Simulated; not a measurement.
## alpha-Ga2S3 ferroelectric layer 4 layers, AB: dipole of the cell against applied field, fitted and tested on a withheld row

System: alpha-Ga2S3 ferroelectric layer 4 layers, AB, 12 S and 8 Ga in the cell. Cell as run: a = 3.603, b = 3.603, c = 50.813 Å, angles 90.0, 90.0, 120.0°, 20 atoms. From the study “4-layer alpha-Ga2S3 ferroelectric layer (AB) in a perpendicular field”.

Method: plane-wave DFT, PBE-D3(BJ), built-in PAW; response to a field along the normal, atoms held. The program's warnings: vacuum below Fermi and xc potential rough in thin density. There is no gap over 0.03 eV, with or without the field. Spin-orbit coupling is left out.

The table, with one value held back:

```tsv
applied field (V/Å)	dipole of the cell (e·Å)
-0.1	-0.4164
0	-0.2021
0.1	?
0.2	0.2265
0.3	0.4411
```

Q: What dipole of the cell should the row at applied field = 0.1 V/Å hold? Fit a suitable law to the other rows.

**Law.** In a weak field the induced dipole is proportional to the field, so the points should lie on a straight line whose intercept is the permanent dipole. In symbols, p = c0 + c1 F, with dipole of the cell in e·Å.

**Fit.** Least squares on 4 rows: the means are 0.1 for F and 0.012275 for the value; the sums about the means are Sxx = 0.1 and Sxy = 0.21436. So c1 = Sxy/Sxx = 2.1436 and c0 = 0.012275 − c1 × 0.1 = -0.202085.

```tsv
applied field (V/Å)	computed	fit	computed − fit
-0.1	-0.4164	-0.41645	0.00005
0	-0.2021	-0.20208	-0.00002
0.2	0.2265	0.22664	-0.00014
0.3	0.4411	0.44100	0.00010
```

The slope, 2.14 e Å²/V, is the response of the cell; times 14.40 eV Å it is a polarisability volume α of 30.9 Å³. Over the cell's area of 11.24 Å², 4πα/A = 34.5 Å, which in a slab model is d (1 − 1/ε).

**Prediction.** At applied field = 0.1 V/Å the law predicts 0.01228 e·Å. The computed value is 0.0122 e·Å, 0.00008 below the prediction. The row lies between fitted rows, so this is an interpolation. The miss is about equal to the rms residual of the fit, 0.00009.

Measured cost of this study's runs, whether or not they are used above (PBE-D3(BJ), Ga2S3, 20 atoms, k-mesh 18×18×1, cutoff 420 eV), all on 4 threads of Arm Neoverse V2, shared host:

| run | runs | wall time |
| --- | --- | --- |
| SCF, bands and DOS | 1 | 3.8 min |
| SCF and bands | 4 | 4.6 to 5.1 min each |

[Logs are printed without paths, hosts, clocks, repeated set-up lines and the standing remarks that a program may print on its own settings, such as how far it seeks lower states.]

[Hosts, paths, dates, database ids (printed as entryN), source tags and the programs' standing remarks are cut or masked in the printed files.]

[Maps of the electrostatic potential energy from the program leave out the sawtooth potential of an applied field or a dipole correction, so their vacuum need not be flat; planar profiles and work functions include it.]
